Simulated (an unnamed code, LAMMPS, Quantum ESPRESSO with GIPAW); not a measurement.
# Si11B4O28: from melt to NMR spectrum, part 3 of 3

LAMMPS, the unnamed code and Quantum ESPRESSO with GIPAW; PBE.

So far. Step 3 (Field gradients): The largest coupling is 7.4 MHz, on O28 (bridging B-O-Si).

### Step 5. Magnetic response

Level of this step: DFT, PBE, plane-wave PAW (pslibrary 1.0.0 recipes), scalar-relativistic, GIPAW shieldings (Quantum ESPRESSO with GIPAW).

Linear response to a magnetic field of long wavelength gives the induced current, and from it the shielding tensor of every atom at once.

Contents of nmr.in:

```
&inputgipaw
  job = 'nmr'
  prefix = 'x'
  tmp_dir = './tmp/'
  restart_mode = 'from_scratch'
  verbosity = 'low'
  q_gipaw = 0.01
  spline_ps = .true.
  conv_threshold = 1.0d-12
  use_nmr_macroscopic_shape = .false.
  pawproj(1) = .true.
  pawproj(2) = .true.
  pawproj(3) = .true.
/
```

On the command line:

```sh
$ mpirun -np 6 gipaw.x -in nmr.in > nmr.out
```

Log:

```text
[banner, memory and clock lines left out]
[a note of our patched build left out]

     Parallelizing q-star over 1 images

     IMPORTANT: XC functional enforced from input :
     Exchange-correlation= PBE
                           (   1   4   3   4   0   0   0)
     Any further DFT definition will be discarded
     Please, verify this is what you really want

     Check: negative core charge=   -0.000003

     negative rho (up, down):  2.636E-04 0.000E+00
[...]
alpha_pv=     38.9287 eV

     spline_ps is .false., expect some extrapolation errors

     q-space interpolation up to    60.00 Rydberg

     GIPAW job: nmr
     NMR macroscopic correction: no
[...]
Computing the magnetic susceptibility     isolve=0    ethr=  0.1000E-11
     Starting from scratch
     k-point #    1 of     1      pool #  1

     End of magnetic susceptibility calculation

     f-sum rule (1st term):
          -210.6595          0.0364          0.1015
             0.0358       -210.7327          0.0318
             0.1021          0.0316       -210.7148

     f-sum rule (2nd term):
            -4.7731          0.0007         -0.0047
             0.0003         -4.7730          0.0090
            -0.0047          0.0098         -4.7718

     f-sum rule (should be  -215.4859):
          -215.4326          0.0371          0.0968
             0.0361       -215.5057          0.0408
             0.0973          0.0414       -215.4866

[... susceptibilities left out ...]
     Contributions to the NMR chemical shifts: -------------------------------

     Macroscopic shape contribution in ppm:                    0.00
             0.0000          0.0000          0.0000
             0.0000          0.0000          0.0000
             0.0000          0.0000          0.0000

     Core contribution in ppm:

     Atom  1  Si  pos: (  0.206998  1.037450  0.317327)  core sigma:         837.79
     Atom  2  Si  pos: (  0.289357  0.932249  0.960914)  core sigma:         837.79
     Atom  3  Si  pos: (  0.846426  1.005689  0.078931)  core sigma:         837.79
     Atom  4  Si  pos: (  0.172597  0.636381  0.714890)  core sigma:         837.79
     Atom  5  Si  pos: (  0.815569  0.581445  0.469805)  core sigma:         837.79
[...]
Atom 11  Si  pos: (  0.642096  1.097459  0.861501)  core sigma:         837.79
     Atom 12  B   pos: (  0.778977  0.890906  0.606629)  core sigma:         165.26
     Atom 13  B   pos: (  0.563164  0.008915  0.258643)  core sigma:         165.26
     Atom 14  B   pos: (  0.111143  0.092048  0.948346)  core sigma:         165.26
     Atom 15  B   pos: (  0.325123  0.698051  0.408262)  core sigma:         165.26
     Atom 16  O   pos: (  0.349438  0.796596  1.107833)  core sigma:         271.07
     Atom 17  O   pos: (  0.848187  0.800542  0.038890)  core sigma:         271.07
     Atom 18  O   pos: (  0.217107  0.826809  0.794022)  core sigma:         271.07
     Atom 19  O   pos: (  0.907538  0.180882  0.466402)  core sigma:         271.07
     Atom 20  O   pos: (  0.209102  0.030850  0.469260)  core sigma:         271.07
[...]
Atom 43  O   pos: (  0.447742  0.650752  0.290074)  core sigma:         271.07

     Bare contribution in ppm:

     Atom  1  Si  pos: (  0.206998  1.037450  0.317327)  bare sigma:         -25.93
[...]
Atom  2  Si  pos: (  0.289357  0.932249  0.960914)  bare sigma:         -25.74
[...]
Atom  3  Si  pos: (  0.846426  1.005689  0.078931)  bare sigma:         -25.15
[...]
Atom  4  Si  pos: (  0.172597  0.636381  0.714890)  bare sigma:         -26.10
[...]
Atom  5  Si  pos: (  0.815569  0.581445  0.469805)  bare sigma:         -25.67
[...]
Atom 11  Si  pos: (  0.642096  1.097459  0.861501)  bare sigma:         -25.83
[...]
Atom 19  O   pos: (  0.907538  0.180882  0.466402)  Total sigma:         193.25
[...]
O      19    anisotropy:     65.16    eta:    0.4176
[...]
Atom 20  O   pos: (  0.209102  0.030850  0.469260)  Total sigma:         203.58
[...]
O      20    anisotropy:     61.91    eta:    0.2683
[...]
Atom 21  O   pos: (  0.031140  1.069522  0.207527)  Total sigma:         207.34
[...]
O      21    anisotropy:     71.36    eta:    0.4517
[...]
Atom 22  O   pos: (  0.691693  0.922744  0.755733)  Total sigma:         164.85
[...]
O      22    anisotropy:   -108.24    eta:    0.3888
[...]
Atom 23  O   pos: (  0.575293  0.128137  0.389135)  Total sigma:         179.96
[...]
O      23    anisotropy:   -106.60    eta:    0.3123
[...]
Atom 24  O   pos: (  0.216739  0.835505  0.377376)  Total sigma:         169.85
[...]
O      24    anisotropy:    -96.01    eta:    0.2927
[...]
Atom 25  O   pos: ( -0.070222  0.527149  1.118423)  Total sigma:         222.42
[...]
O      25    anisotropy:    100.85    eta:    0.0268
[...]
Atom 26  O   pos: (  0.183333  0.497705  0.871531)  Total sigma:         205.71
[...]
O      26    anisotropy:     79.29    eta:    0.2069
[...]
Atom 27  O   pos: (  0.767356  1.122779  1.029126)  Total sigma:         203.22
[...]
O      27    anisotropy:     59.17    eta:    0.3722
[...]
Atom 28  O   pos: (  0.692411  1.064486  0.207475)  Total sigma:         186.96
[...]
O      28    anisotropy:   -113.52    eta:    0.4466
[...]
Atom 29  O   pos: (  0.443731  1.067283  0.917524)  Total sigma:         210.83
[...]
O      29    anisotropy:     92.05    eta:    0.1570
[...]
Atom 30  O   pos: (  0.921784  0.982290  0.561775)  Total sigma:         159.00
[...]
O      30    anisotropy:   -109.83    eta:    0.4494
[...]
Atom 31  O   pos: (  0.402463 -0.041153  0.201590)  Total sigma:         182.12
[...]
O      31    anisotropy:    -98.91    eta:    0.6209
[...]
Atom 32  O   pos: (  0.094552  0.120597  0.775527)  Total sigma:         176.96
[...]
O      32    anisotropy:   -103.31    eta:    0.2683
[...]
Atom 33  O   pos: (  0.717013  0.764385  0.499466)  Total sigma:         177.02
[...]
O      33    anisotropy:   -105.37    eta:    0.8841
[...]
Atom 34  O   pos: (  0.090352  0.226227  1.060417)  Total sigma:         180.19
[...]
O      34    anisotropy:   -103.72    eta:    0.3713
[...]
Atom 35  O   pos: (  0.979331  0.596748  0.598764)  Total sigma:         206.88
[...]
O      35    anisotropy:     81.36    eta:    0.0818
[...]
Atom 36  O   pos: (  0.309399  0.603320  0.557305)  Total sigma:         171.09
[...]
O      36    anisotropy:    -85.40    eta:    0.3253
[...]
Atom 37  O   pos: (  0.673353  0.137995  0.717919)  Total sigma:         211.12
[...]
O      37    anisotropy:     81.83    eta:    0.1105
[...]
Atom 38  O   pos: (  0.878643  0.551268  0.271486)  Total sigma:         206.09
[...]
O      38    anisotropy:     79.92    eta:    0.0593
[...]
Atom 39  O   pos: (  0.687712  0.424897  0.528048)  Total sigma:         209.95
[...]
O      39    anisotropy:     63.65    eta:    0.4277
[...]
Atom 40  O   pos: (  0.302103  0.457816  0.062178)  Total sigma:         204.27
[...]
O      40    anisotropy:     71.77    eta:    0.1405
[...]
Atom 41  O   pos: (  0.635809  0.538782  0.028194)  Total sigma:         209.31
[...]
O      41    anisotropy:     74.07    eta:    0.1751
[...]
Atom 42  O   pos: (  0.136303  1.058599  1.029271)  Total sigma:         169.25
[...]
O      42    anisotropy:     95.66    eta:    0.9047
[...]
Atom 43  O   pos: (  0.447742  0.650752  0.290074)  Total sigma:         174.43
[...]
O      43    anisotropy:   -103.43    eta:    0.5890
[...]
```

This build of gipaw.x prints that it isn't audited and that its numbers are no references by themselves.

The f-sum rule, a check on cutoff and mesh, is missed by at most 0.053 electrons on its diagonal, or 0.001 an atom. Its off-diagonal terms don't vanish on a single k-point.

### Step 6. NMR parameters atom by atom

A spectrum shows classes of sites and no single atoms, so each atom is labelled by its neighbours.

Shifts follow from reference lines fitted to measured solids with this functional and these files. 29Si: δ = (307.6 − σ) / 1.246, zero at TMS, fitted to 11 measured sites in Al2Si2O5(OH)4, Al2SiO5, BaSiO3, Li2Si2O5, LiAlSi2O6, Mg3Si4O10(OH)2, Na2Si2O5, SiO2 and SrLi2SiO4 and others, with a scatter of 1.4 ppm (standard error over the points kept); 11B: δ = (94.1 − σ) / 0.982, zero at BF3·OEt2, fitted to 4 measured sites in BN, Ca(BH4)2, CaB2Si2O8 and Na2Al2B2O7, with a scatter of 0.19 ppm (standard error over the points kept); 17O: δ = (263.5 − σ) / 1.182, zero at liquid water, fitted to 7 measured sites in Al2O3, Li2SO4·H2O, MgO, Na2Si2O5 and SiO2, with a scatter of 5.0 ppm (standard error over the points kept). Those crystals were relaxed in atoms and cell by the unnamed code on the PAW set used for this model (soft_1). The σ that goes into the lines is σ_iso plus the shape term of a spherical sample, 7.0 ppm here. The silicon line rests on four-coordinate oxides alone. NaBH4 (an ordered model of a disordered phase, 8 ppm off the line) was left out of the boron fit. Of the shifts, some of 29Si (fitted from -108.5 to -68 ppm) lie beyond the fitted range, where the error can exceed the scatter.

The shieldings hold no macroscopic shape term. Neighbours count within bond cut-offs, each next neighbour once, also across a shared edge; Qn counts bridges to any network cation, and angles are those at anions between two network cations; modifiers count anions within a fixed reach (Li 2.6, Na and Ca 3.0, Sr 3.2, Ba 3.4, K 3.45 Å to O), and bonds to H stay out of an anion's mean; (×n) marks like atoms. Qn is a tetrahedron with n bridging anions; a number in brackets is a coordination number. C_Q is for 11B and 17O.

| atom | surroundings | further | mean bond (Å) | bridge angle (°) | σ_iso (ppm) | span (ppm) | δ_iso (ppm) | C_Q (MHz) | η_Q |
| --- | --- | --- | --- | --- | --- | --- | --- | --- | --- |
| Si1 | Q4 | next 2 B, 2 Si | 1.636 | 140 | 433.6 | 23.3 | -106.7 | - | - |
| Si2 | Q4 | next 1 B, 3 Si | 1.629 | 147 | 436.0 | 7.5 | -108.7 | - | - |
| Si3 | Q4 | next 1 B, 3 Si | 1.632 | 155 | 447.8 | 23.5 | -118.1 | - | - |
| Si4 | Q4 | next 1 B, 3 Si | 1.632 | 146 | 432.3 | 21.0 | -105.7 | - | - |
| Si5 | Q4 | next 1 B, 3 Si | 1.631 | 141 | 431.9 | 34.5 | -105.4 | - | - |
| Si6 | Q4 | next 1 B, 3 Si | 1.630 | 143 | 431.1 | 28.0 | -104.8 | - | - |
| Si7 | Q4 | next 1 B, 3 Si | 1.634 | 145 | 432.9 | 19.6 | -106.2 | - | - |
| Si8 | Q4 | next 4 Si | 1.635 | 149 | 439.1 | 24.8 | -111.2 | - | - |
| Si9 | Q4 | next 2 B, 2 Si | 1.624 | 137 | 427.5 | 53.7 | -101.8 | - | - |
| Si10 | Q4 | next 1 B, 3 Si | 1.634 | 138 | 426.7 | 34.5 | -101.2 | - | - |
| Si11 | Q4 | next 1 B, 3 Si | 1.631 | 142 | 431.5 | 29.5 | -105.0 | - | - |
| B12 | B[3] | next 3 Si | 1.368 | 135 | 75.0 | 5.8 | 12.3 | 2.58 | 0.14 |
| B13 | B[3] | next 3 Si | 1.376 | 147 | 78.3 | 12.0 | 8.9 | 2.31 | 0.10 |
| B14 | B[3] | next 3 Si | 1.372 | 138 | 75.9 | 9.8 | 11.4 | 2.49 | 0.16 |
| B15 | B[3] | next 3 Si | 1.378 | 135 | 74.6 | 11.0 | 12.7 | 2.44 | 0.17 |
| O16 | bridging Si-O-Si | - | 1.627 | 167 | 209.7 | - | 39.6 | -6.82 | 0.09 |
| O17 | bridging Si-O-Si | - | 1.625 | 160 | 206.8 | - | 42.0 | -6.69 | 0.11 |
| O18 | bridging Si-O-Si | - | 1.637 | 145 | 203.0 | - | 45.2 | -6.42 | 0.09 |
| O19 | bridging Si-O-Si | - | 1.633 | 127 | 193.3 | - | 53.5 | -5.20 | 0.58 |
| O20 | bridging Si-O-Si | - | 1.627 | 125 | 203.6 | - | 44.8 | -5.25 | 0.42 |
| O21 | bridging Si-O-Si | - | 1.630 | 157 | 207.3 | - | 41.6 | -7.33 | 0.12 |
| O22 | bridging B-O-Si | - | 1.499 | 134 | 164.9 | - | 77.5 | -5.72 | 0.63 |
| O23 | bridging B-O-Si | - | 1.505 | 144 | 180.0 | - | 64.8 | -6.65 | 0.45 |
| O24 | bridging B-O-Si | - | 1.510 | 145 | 169.8 | - | 73.3 | -6.69 | 0.54 |
| O25 | bridging Si-O-Si | - | 1.642 | 158 | 222.4 | - | 28.8 | -7.14 | 0.03 |
| O26 | bridging Si-O-Si | - | 1.631 | 148 | 205.7 | - | 43.0 | -6.54 | 0.29 |
| O27 | bridging Si-O-Si | - | 1.644 | 138 | 203.2 | - | 45.1 | -6.46 | 0.28 |
| O28 | bridging B-O-Si | - | 1.497 | 165 | 187.0 | - | 58.8 | -7.39 | 0.50 |
| O29 | bridging Si-O-Si | - | 1.624 | 148 | 210.8 | - | 38.6 | -6.35 | 0.12 |
| O30 | bridging B-O-Si | - | 1.498 | 148 | 159.0 | - | 82.5 | -6.38 | 0.41 |
| O31 | bridging B-O-Si | - | 1.509 | 134 | 182.1 | - | 62.9 | -6.61 | 0.62 |
| O32 | bridging B-O-Si | - | 1.491 | 150 | 177.0 | - | 67.3 | -6.54 | 0.51 |
| O33 | bridging B-O-Si | - | 1.503 | 123 | 177.0 | - | 67.3 | -6.01 | 0.79 |
| O34 | bridging B-O-Si | - | 1.497 | 138 | 180.2 | - | 64.6 | -6.44 | 0.39 |
| O35 | bridging Si-O-Si | - | 1.621 | 163 | 206.9 | - | 42.0 | -6.66 | 0.08 |
| O36 | bridging B-O-Si | - | 1.510 | 127 | 171.1 | - | 72.3 | -6.06 | 0.14 |
| O37 | bridging Si-O-Si | - | 1.638 | 148 | 211.1 | - | 38.4 | -6.57 | 0.17 |
| O38 | bridging Si-O-Si | - | 1.634 | 144 | 206.1 | - | 42.6 | -6.39 | 0.24 |
| O39 | bridging Si-O-Si | - | 1.630 | 133 | 210.0 | - | 39.4 | -6.07 | 0.23 |
| O40 | bridging Si-O-Si | - | 1.625 | 136 | 204.3 | - | 44.2 | -5.71 | 0.26 |
| O41 | bridging Si-O-Si | - | 1.639 | 136 | 209.3 | - | 39.9 | -6.20 | 0.32 |
| O42 | bridging B-O-Si | - | 1.506 | 127 | 169.3 | - | 73.8 | -6.34 | 0.62 |
| O43 | bridging B-O-Si | - | 1.500 | 134 | 174.4 | - | 69.4 | -6.36 | 0.57 |

Gathered by surroundings (P_Q = |C_Q| (1 + η²/3)^½):

| nucleus | surroundings | atoms | scale | mean (ppm) | range (ppm) | mean P_Q (MHz) |
| --- | --- | --- | --- | --- | --- | --- |
| 29Si | Q4 | 11 | δ_iso | -106.8 | -118.1 to -101.2 | - |
| 11B | B[3] | 4 | δ_iso | 11.3 | 8.9 to 12.7 | 2.46 |
| 17O | bridging B-O-Si | 12 | δ_iso | 69.6 | 58.8 to 82.5 | 6.73 |
| 17O | bridging Si-O-Si | 16 | δ_iso | 41.8 | 28.8 to 53.5 | 6.42 |

Simulated spectrum: 29Si MAS at 20 kHz, 9.4 T (79.6 MHz), lines broadened by 4 ppm; rigid lattice, with dipolar and J couplings left out.

δ (ppm), intensity and a bar:
```
    -84.5       0.00 
    -86.0       0.00 
    -87.4       0.00 
    -88.8       0.01 
    -90.3       0.01 
    -91.7       0.01 
    -93.2       0.01 
    -94.6       0.01 
    -96.0       0.02 #
    -97.5       0.05 #
    -98.9       0.13 ####
   -100.4       0.31 #########
   -101.8       0.46 ##############
   -103.2       0.62 ##################
   -104.7       0.91 ###########################
   -105.6       1.00 ##############################
   -106.1       0.97 #############################
   -107.6       0.70 #####################
   -109.0       0.44 #############
   -110.4       0.31 #########
   -111.9       0.22 ######
   -113.3       0.11 ###
   -114.8       0.07 ##
   -116.2       0.11 ###
   -117.7       0.17 #####
   -118.1       0.18 #####
   -119.1       0.15 #####
   -120.5       0.07 ##
   -122.0       0.02 #
   -123.4       0.01 
   -124.9       0.01 
   -126.3       0.00 
   -127.7       0.00 
   -129.2       0.00 
   -130.6       0.00 
   -132.1       0.00 
   -133.5       0.00 
   -134.8       0.00
```

Well-separated maxima, weaker and overlapping ones left out (ppm: height): -105.6: 1.00, -118.1: 0.18.

Simulated spectrum: 11B fast MAS, 9.4 T (128.4 MHz), central transition to second order, lines broadened by 1.2 ppm; rigid lattice, with dipolar and J couplings and satellite transitions left out.

δ (ppm), intensity and a bar:
```
     16.2       0.00 
     15.2       0.00 
     14.2       0.00 
     13.2       0.01 
     12.2       0.01 
     11.2       0.04 #
     10.2       0.20 ######
      9.2       0.52 ################
      8.2       0.83 #########################
      7.2       0.89 ###########################
      6.2       0.96 #############################
      5.6       1.00 ##############################
      5.2       0.97 #############################
      4.2       0.81 ########################
      3.2       0.74 ######################
      2.2       0.71 #####################
      1.2       0.72 ######################
      0.2       0.77 #######################
     -0.8       0.84 #########################
     -1.8       0.86 ##########################
     -2.4       0.91 ###########################
     -2.8       0.89 ###########################
     -3.8       0.65 ###################
     -4.8       0.25 #######
     -5.8       0.13 ####
     -6.8       0.12 ####
     -7.8       0.11 ###
     -8.8       0.10 ###
     -9.8       0.09 ###
    -10.8       0.07 ##
    -11.8       0.04 #
    -12.8       0.02 #
    -13.8       0.00 
    -14.8       0.00 
    -15.8       0.00 
    -16.8       0.00 
    -17.8       0.00 
    -18.7       0.00
```

Well-separated maxima, weaker and overlapping ones left out (ppm: height): 5.6: 1.00, -2.4: 0.91.

### Step 7. Results

```yaml
non_bridging_anions_per_network_cation: 0.00
share_of_four_coordinate_boron: 0 of 4
29si_in_q4: 11 atoms, mean δ_iso -106.8 ppm
11b_b_with_3_neighbours: 4 atoms, mean δ_iso 11.3 ppm, mean P_Q 2.46 MHz
17o_bridging_b_o_si: 12 atoms, mean δ_iso 69.6 ppm, mean P_Q 6.73 MHz
17o_bridging_si_o_si: 16 atoms, mean δ_iso 41.8 ppm, mean P_Q 6.42 MHz
```

In words: The 43 atoms fall into 4 classes of surroundings; 29Si covers δ_iso -118.1 to -101.2 ppm over Q4. Over the 11 sites of class Q4, δ_iso falls with the mean bridging angle, by 0.84 ppm for each degree (correlation -0.93). The cell shrank by 4.8 % in volume. A cell this small, quenched at 100 K/ps, samples local units but gives no reliable shares of them. Strain and the lack of motion tend to raise the couplings of tetrahedral and modifier sites above measured ones. In tests on four oxide crystals this set-up gave field gradients 4 to 9 % above those of a second PAW code at oxygen, and 6 % below at Al in corundum. The response used a single k-point, (¼, ¼, ¼). In tests on three oxide cells of about 25 atoms that left errors of 1 to 3.5 ppm on Si and Al, under 1 ppm on B, Li and H and 5 to 12 ppm on O (r.m.s., against a shifted 2×2×2 mesh); other nuclei were not tested. Spans missed by up to 10 ppm on Si and Al and by tens of ppm on O, so none are given for anions.

[Banner, clock, file and message-heading lines were taken out of the pw.x and gipaw.x logs.]

[Logs are printed without paths, hosts, clocks, repeated set-up lines and the standing remarks that a program may print on its own settings, such as how far it seeks lower states.]

[Hosts, paths, dates, database ids (printed as entryN), source tags and the programs' standing remarks are cut or masked in the printed files.]

[Where a shifted k mesh is named, it is that of the shielding runs; field gradients and relaxations by the unnamed code can have run on the unshifted mesh.]

[This study's Quantum ESPRESSO runs used a patched development version (8.0dev).]
